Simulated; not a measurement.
# A breaking trace: apex to apex contact, between Rh (111) faces with pyramids

Wanted: the geometry, energy and conductance at each step of a pull.

Calculated with an electronic-structure code; DFT PBE, plane waves, PAW; relaxation of a junction, electrodes held but for their tips, in the first sound run; inputs show where later runs differ.

**1. Starting point**

The cell holds 62 atoms: 62 Rh. Its edges and angles: a = 8.125 Å, b = 8.125 Å, c = 22.029 Å, α = 90.0°, β = 90.0°, γ = 60.0°. Electrodes: Rh (111) 3x3 face with a four-atom pyramid; the apex atoms were set 2.437 Å apart. Regions: lower lead, 31 atoms (31 Rh); upper lead, 31 atoms (31 Rh). The structure is stacked along c, and the current runs across the ab planes.

**2. Relaxation of the scattering region, displacement 0 Å**

The electrodes' tips relax, while 54 atoms stay at the lead's spacing, so that the ends still repeat as a lead.

input.yaml reads:

```yaml
crystal:
  lattice:
    - [8.1246569158, 0.0, 0.0]
    - [4.0623284579, 7.0361592861, 0.0]
    - [0.0, 0.0, 22.0290856394]
  atoms:
    - { symbol: Rh, position: [0.722222222, 0.722222222, 0.0] }
    - { symbol: Rh, position: [0.722222222, 0.055555556, 0.0] }
    - { symbol: Rh, position: [0.722222222, 0.388888889, 0.0] }
    - { symbol: Rh, position: [0.055555556, 0.722222222, 0.0] }
    - { symbol: Rh, position: [0.055555556, 0.055555556, 0.0] }
    - { symbol: Rh, position: [0.055555556, 0.388888889, 0.0] }
    - { symbol: Rh, position: [0.388888889, 0.722222222, 0.0] }
    - { symbol: Rh, position: [0.388888889, 0.055555556, 0.0] }
    - { symbol: Rh, position: [0.388888889, 0.388888889, 0.0] }
    - { symbol: Rh, position: [0.833333333, 0.833333333, 0.100378725] }
    - { symbol: Rh, position: [0.833333333, 0.166666667, 0.100378725] }
    - { symbol: Rh, position: [0.833333333, 0.5, 0.100378725] }
    - { symbol: Rh, position: [0.166666667, 0.833333333, 0.100378725] }
    - { symbol: Rh, position: [0.166666667, 0.166666667, 0.100378725] }
    - { symbol: Rh, position: [0.166666667, 0.5, 0.100378725] }
    - { symbol: Rh, position: [0.5, 0.833333333, 0.100378725] }
    - { symbol: Rh, position: [0.5, 0.166666667, 0.100378725] }
    - { symbol: Rh, position: [0.5, 0.5, 0.100378725] }
    - { symbol: Rh, position: [0.944444444, 0.944444444, 0.20075745] }
    - { symbol: Rh, position: [0.944444444, 0.277777778, 0.20075745] }
    - { symbol: Rh, position: [0.944444444, 0.611111111, 0.20075745] }
    - { symbol: Rh, position: [0.277777778, 0.944444444, 0.20075745] }
    - { symbol: Rh, position: [0.277777778, 0.277777778, 0.20075745] }
    - { symbol: Rh, position: [0.277777778, 0.611111111, 0.20075745] }
    - { symbol: Rh, position: [0.611111111, 0.944444444, 0.20075745] }
    - { symbol: Rh, position: [0.611111111, 0.277777778, 0.20075745] }
    - { symbol: Rh, position: [0.611111111, 0.611111111, 0.20075745] }
    - { symbol: Rh, position: [0.388888889, 0.388888889, 0.301136175] }
    - { symbol: Rh, position: [0.722222222, 0.388888889, 0.301136175] }
    - { symbol: Rh, position: [0.388888889, 0.722222222, 0.301136175] }
    - { symbol: Rh, position: [0.5, 0.5, 0.39448839] }
    - { symbol: Rh, position: [0.5, 0.5, 0.505132885] }
    - { symbol: Rh, position: [0.611111111, 0.611111111, 0.5984851] }
    - { symbol: Rh, position: [0.277777778, 0.611111111, 0.5984851] }
    - { symbol: Rh, position: [0.611111111, 0.277777778, 0.5984851] }
    - { symbol: Rh, position: [0.388888889, 0.388888889, 0.698863825] }
    - { symbol: Rh, position: [0.388888889, 0.722222222, 0.698863825] }
    - { symbol: Rh, position: [0.388888889, 0.055555556, 0.698863825] }
    - { symbol: Rh, position: [0.722222222, 0.388888889, 0.698863825] }
    - { symbol: Rh, position: [0.722222222, 0.722222222, 0.698863825] }
    - { symbol: Rh, position: [0.722222222, 0.055555556, 0.698863825] }
    - { symbol: Rh, position: [0.055555556, 0.388888889, 0.698863825] }
    - { symbol: Rh, position: [0.055555556, 0.722222222, 0.698863825] }
    - { symbol: Rh, position: [0.055555556, 0.055555556, 0.698863825] }
    - { symbol: Rh, position: [0.5, 0.5, 0.79924255] }
    - { symbol: Rh, position: [0.5, 0.833333333, 0.79924255] }
    - { symbol: Rh, position: [0.5, 0.166666667, 0.79924255] }
    - { symbol: Rh, position: [0.833333333, 0.5, 0.79924255] }
    - { symbol: Rh, position: [0.833333333, 0.833333333, 0.79924255] }
    - { symbol: Rh, position: [0.833333333, 0.166666667, 0.79924255] }
    - { symbol: Rh, position: [0.166666667, 0.5, 0.79924255] }
    - { symbol: Rh, position: [0.166666667, 0.833333333, 0.79924255] }
    - { symbol: Rh, position: [0.166666667, 0.166666667, 0.79924255] }
    - { symbol: Rh, position: [0.611111111, 0.611111111, 0.899621275] }
    - { symbol: Rh, position: [0.611111111, 0.944444444, 0.899621275] }
    - { symbol: Rh, position: [0.611111111, 0.277777778, 0.899621275] }
    - { symbol: Rh, position: [0.944444444, 0.611111111, 0.899621275] }
    - { symbol: Rh, position: [0.944444444, 0.944444444, 0.899621275] }
    - { symbol: Rh, position: [0.944444444, 0.277777778, 0.899621275] }
    - { symbol: Rh, position: [0.277777778, 0.611111111, 0.899621275] }
    - { symbol: Rh, position: [0.277777778, 0.944444444, 0.899621275] }
    - { symbol: Rh, position: [0.277777778, 0.277777778, 0.899621275] }
kpoints:
  mp_grid: { grid: [2, 2, 1] }
scf:
  occupations: { method: fermi_dirac, width: 0.1 }
hamiltonian:
  xc: pbe
relax:
  constraints:
    - { sites: [0, 1, 2, 3, 4, 5, 6, 7, 8, 9, 10, 11, 12, 13, 14, 15, 16, 17, 18, 19, 20, 21, 22, 23, 24, 25, 26, 35, 36, 37, 38, 39, 40, 41, 42, 43, 44, 45, 46, 47, 48, 49, 50, 51, 52, 53, 54, 55, 56, 57, 58, 59, 60, 61] }
  f_tol: 0.05
  max_steps: 45
```

On the command line:

```bash
$ dft run input.yaml --threads 16 --pin off --max-ram 61440MiB --backend cuda --events-out ev --progress --plain --runs-dir out --max-vram 78GiB
```

Numbers of over 12 decimals in the logs are rounded to 6 here.

The log of the run:

```text
Engine: dft, aarch64-unknown-linux-gnu
Pseudopotentials: kind: paw
Pseudopotential: Rh, paw, valence charge 17, recommended cutoff 420 eV (normal), Rh.paw
Functional definition: PBE
  parameter kappa = 0.804
  parameter beta = 0.066725
  exchange = pbe_x(kappa = kappa, mu = beta*pi^2/3)
  correlation = pbe_c(beta = beta)
[...]
Crystal: 62 atoms, lattice volume = 1259.323 Å³
Basis set: ecut = 420 eV, 24727 PW (Γ), exchange–correlation on 120×120×300 points (8 copies of the dense FFT grid, shifted against one another)
Bands: 633, of which v1, the nominal top of the filled ones, is band 527 counted from 1 (526 counted from 0)
Symmetry: 12 space group operations
Space group: P-3m1 (ITA 164), of the structure as read, at distance tolerance 1.1e-4 Å
k-points: 2 of 4
Non-local potential: Rh, projectors of the file, l = 0: 3, l = 1: 2, l = 2: 2, l = 3: 1
PAW form: soft (Blöchl's): semilocal exchange-correlation on the pseudo side does not see the compensation charge
PAW one-centre angular grid: Rh, 590 points (default); XC on 64 Gauss nodes
Initial density: superposition of atomic densities (neutral atoms: chi_scale 0, normalization atom), corrected by the library's trained network
Initial wavefunctions: pseudopotential atomic-orbital guess
[...]
Functional: x = pbe(κ = 0.804, μ = 0.219515), c = pbe(β = 0.066725)
SCF iter   1: F=—  HF=-396955.631025 eV  |F-HF|=—  |Δ(HF+E_count)|=         —  Δρ=1.43e-2  dr2=1.15e1  ethr=1.77e-3  ⟨swp⟩=6.0  Hψ=4186  notcnv=0  defer=49
preconditioner: auto → LDOS  [metal: Δε(μ)=0.010 eV  Ē_g=5.343 eV  σ=0.100 eV  W_gap=0.02  n_scr=396 (ndim 8)  ℏωp=24.7 eV  f_vac=0.249  D(μ)=114.32/eV (n_scr^D=1384)  β→1.0]
SCF iter   2: F=—  HF=-396955.396428 eV  |F-HF|=—  |Δ(HF+E_count)|=   2.35e-1  Δρ=5.65e-3  dr2=2.59e-1  ethr=1.09e-3  ⟨swp⟩=2.0  Hψ=1492  notcnv=0  defer=67
[...]
SCF iter   7: F=-396955.359040 eV  HF=-396955.359071 eV  |F-HF|=3.06e-5  |Δ(HF+E_count)|=   8.50e-7  Δρ=3.24e-5  dr2=3.50e-5  ethr=5.93e-9  ⟨swp⟩=2.5  Hψ=4288  notcnv=0
SCF 1 converged in 7 iterations: F = -396955.359040 eV  dr2 = 3.50e-5
  greatest PAW one-centre occupation: 1.000 electrons in one spin orbital (limit 2), on the Rh atom at site 59 (counted from 0), in its partial waves of l = 0
relax step   1: F+E_penalty+E_count = -396955.35904022 eV  Δ(F+E_penalty+E_count) = +0.000e0 eV  max|allowed force component| = 1.200e0 eV/Å  Δτ_max = 0.0000 Å  (7 SCF iters, dr2 threshold 6.25e-5 eV, accepted)
[...]
SCF iter   1: F=—  HF=-396956.563086 eV  |F-HF|=—  |Δ(HF+E_count)|=         —  Δρ=3.08e-2  dr2=4.67e1  ethr=3.10e-3  ⟨swp⟩=4.5  Hψ=3164  notcnv=0  defer=59
preconditioner: auto → LDOS  [metal: Δε(μ)=0.033 eV  Ē_g=5.430 eV  σ=0.100 eV  W_gap=0.08  n_scr=396 (ndim 8)  ℏωp=24.7 eV  f_vac=0.257  D(μ)=107.09/eV (n_scr^D=1250)  β→1.0]
SCF iter   2: F=—  HF=-396955.784161 eV  |F-HF|=—  |Δ(HF+E_count)|=   7.79e-1  Δρ=1.31e-2  dr2=1.99e0  ethr=3.10e-3  ⟨swp⟩=2.0  Hψ=1489  notcnv=0  defer=70
[...]
SCF iter   7: F=-396955.697148 eV  HF=-396955.697196 eV  |F-HF|=4.86e-5  |Δ(HF+E_count)|=   1.92e-5  Δρ=6.12e-5  dr2=7.45e-5  ethr=8.53e-9  ⟨swp⟩=3.0  Hψ=4702  notcnv=0
SCF 2 converged in 7 iterations: F = -396955.697148 eV  dr2 = 7.45e-5
  greatest PAW one-centre occupation: 1.000 electrons in one spin orbital (limit 2), on the Rh atom at site 38 (counted from 0), in its partial waves of l = 0
relax step   2: F+E_penalty+E_count = -396955.69714764 eV  Δ(F+E_penalty+E_count) = -3.381e-1 eV  max|allowed force component| = 1.269e0 eV/Å  Δτ_max = 0.1942 Å  (7 SCF iters, dr2 threshold 8.99e-5 eV, accepted)
[...]
iter 1 solved again at ethr=5.33e-4 eV; its pass at ethr=3.10e-3 eV (dr2=5.62e0 eV) is discarded
[...]
SCF iter   7: F=-396955.939931 eV  HF=-396955.939941 eV  |F-HF|=9.84e-6  |Δ(HF+E_count)|=   7.90e-6  Δρ=2.68e-5  dr2=1.55e-5  ethr=9.49e-9  ⟨swp⟩=3.0  Hψ=3944  notcnv=0
SCF 3 converged in 7 iterations: F = -396955.939931 eV  dr2 = 1.55e-5
relax step   3: F+E_penalty+E_count = -396955.93993139 eV  Δ(F+E_penalty+E_count) = -2.428e-1 eV  max|allowed force component| = 1.256e-1 eV/Å  Δτ_max = 0.0621 Å  (7 SCF iters, dr2 threshold 1.00e-4 eV, accepted)
[...]
relax step   4: F+E_penalty+E_count = -396955.94248470 eV  Δ(F+E_penalty+E_count) = -2.553e-3 eV  max|allowed force component| = 5.001e-2 eV/Å  Δτ_max = 0.0101 Å  (8 SCF iters, accepted)
[...]
SCF 5 converged in 7 iterations: F = -396955.942967 eV  dr2 = 2.89e-8
relax step   5: F+E_penalty+E_count = -396955.94296697 eV  Δ(F+E_penalty+E_count) = -4.823e-4 eV  max|allowed force component| = 1.262e-2 eV/Å  Δτ_max = 0.0026 Å  (7 SCF iters, accepted)
SCF converged after 7 iterations
[...]
atom  60  Rh    -0.05870867     0.03389547    -0.26509008
  atom  61  Rh    -0.00000000    -0.00751529    -0.23061559
  atom  62  Rh     0.00650843     0.00375764    -0.23061559
  max |Σ_I F_I| component: 2.47e-16 eV/Å
--- Relaxed structure (5 steps of the walk, 5 accepted, 0 SCFs on fresh bases) ---
  F+E_penalty+E_count = -396955.94296697 eV   max|allowed force component| = 1.262e-2 eV/Å
  atoms:
    - { symbol: Rh, position: [0.722222, 0.722222222, 0.0] }
    - { symbol: Rh, position: [0.722222, 0.055555556, 0.0] }
    - { symbol: Rh, position: [0.722222, 0.388889, 0.0] }
    - { symbol: Rh, position: [0.055556, 0.722222222, 0.0] }
    - { symbol: Rh, position: [0.055556, 0.055556, 0.0] }
    - { symbol: Rh, position: [0.055556, 0.388889, 0.0] }
    - { symbol: Rh, position: [0.388888889, 0.722222222, 0.0] }
    - { symbol: Rh, position: [0.388889, 0.055556, 0.0] }
    - { symbol: Rh, position: [0.388889, 0.388889, 0.0] }
    - { symbol: Rh, position: [0.833333, 0.833333, 0.100378725] }
    - { symbol: Rh, position: [0.833333, 0.166666667, 0.100378725] }
    - { symbol: Rh, position: [0.833333, 0.5, 0.100378725] }
    - { symbol: Rh, position: [0.166667, 0.833333, 0.100378725] }
    - { symbol: Rh, position: [0.166667, 0.166667, 0.100378725] }
    - { symbol: Rh, position: [0.166667, 0.5, 0.100378725] }
    - { symbol: Rh, position: [0.5, 0.833333, 0.100378725] }
    - { symbol: Rh, position: [0.500000, 0.166666667, 0.100378725] }
    - { symbol: Rh, position: [0.5, 0.5, 0.100378725] }
    - { symbol: Rh, position: [0.944444, 0.944444, 0.20075745] }
    - { symbol: Rh, position: [0.944444, 0.277777778, 0.20075745] }
    - { symbol: Rh, position: [0.944444, 0.611111, 0.20075745] }
    - { symbol: Rh, position: [0.277777778, 0.944444444, 0.20075745] }
    - { symbol: Rh, position: [0.277778, 0.277777778, 0.20075745] }
    - { symbol: Rh, position: [0.277778, 0.611111, 0.20075745] }
    - { symbol: Rh, position: [0.611111, 0.944444, 0.20075745] }
    - { symbol: Rh, position: [0.611111111, 0.277777778, 0.20075745] }
    - { symbol: Rh, position: [0.611111111, 0.611111, 0.20075745] }
    - { symbol: Rh, position: [0.394898, 0.394898, 0.296669] }
    - { symbol: Rh, position: [0.710205, 0.394898, 0.296669] }
    - { symbol: Rh, position: [0.394898, 0.710205, 0.296669] }
    - { symbol: Rh, position: [0.5, 0.5, 0.393537] }
    - { symbol: Rh, position: [0.5, 0.5, 0.506084] }
    - { symbol: Rh, position: [0.605102, 0.605102, 0.602952] }
    - { symbol: Rh, position: [0.289795, 0.605102, 0.602952] }
    - { symbol: Rh, position: [0.605102, 0.289795, 0.602952] }
    - { symbol: Rh, position: [0.388889, 0.388889, 0.698863825] }
    - { symbol: Rh, position: [0.388888889, 0.722222222, 0.698863825] }
    - { symbol: Rh, position: [0.388889, 0.055556, 0.698863825] }
    - { symbol: Rh, position: [0.722222, 0.388889, 0.698863825] }
    - { symbol: Rh, position: [0.722222, 0.722222222, 0.698863825] }
[...]
- { symbol: Rh, position: [0.166667, 0.5, 0.79924255] }
    - { symbol: Rh, position: [0.166667, 0.833333, 0.79924255] }
    - { symbol: Rh, position: [0.166667, 0.166667, 0.79924255] }
    - { symbol: Rh, position: [0.611111111, 0.611111, 0.899621] }
    - { symbol: Rh, position: [0.611111, 0.944444, 0.899621] }
    - { symbol: Rh, position: [0.611111111, 0.277777778, 0.899621] }
    - { symbol: Rh, position: [0.944444, 0.611111, 0.899621] }
    - { symbol: Rh, position: [0.944444, 0.944444, 0.899621] }
    - { symbol: Rh, position: [0.944444, 0.277777778, 0.899621] }
    - { symbol: Rh, position: [0.277778, 0.611111, 0.899621] }
    - { symbol: Rh, position: [0.277777778, 0.944444444, 0.899621] }
    - { symbol: Rh, position: [0.277778, 0.277777778, 0.899621] }
```

The job ended after 4.1 s (1 × NVIDIA GB200 with 16 threads of Arm Neoverse V2, shared host; peak memory 1.5 GiB).

The steps of the relaxation:

```
step  energy less that of the first step (eV)  largest force component (eV/Å)
   1                                   0.0000                          1.1996
   2                                  -0.3381                          1.2694
   3                                  -0.5809                          0.1256
   4                                  -0.5834                          0.0500
   5                                  -0.5839                          0.0126
```

Forces are held to the 12 operations that the run works with; a distortion that breaks them can't arise in this run.

The atoms that moved most (Å):

```csv
atom,dx,dy,dz,length
Rh30,0.000,-0.085,-0.098,0.130
Rh35,0.000,0.085,0.098,0.130
Rh29,-0.073,0.042,-0.098,0.130
Rh33,-0.073,-0.042,0.098,0.130
Rh34,0.073,-0.042,0.098,0.130
Rh28,0.073,0.042,-0.098,0.130
Rh31,0.000,0.000,-0.021,0.021
Rh32,0.000,0.000,0.021,0.021
```

This step gave:

```
energy at zero smearing : -396954.0746 eV
```

The largest force component on a free atom ends at 0.013 eV/Å, under the limit of 0.05. The apex atoms end 2.48 Å apart.

[end of part 1 of 7]

[Logs are printed without paths, hosts, clocks, repeated set-up lines and the standing remarks that a program may print on its own settings, such as how far it seeks lower states.]

[Hosts, paths, dates, database ids (printed as entryN), source tags and the programs' standing remarks are cut or masked in the printed files.]
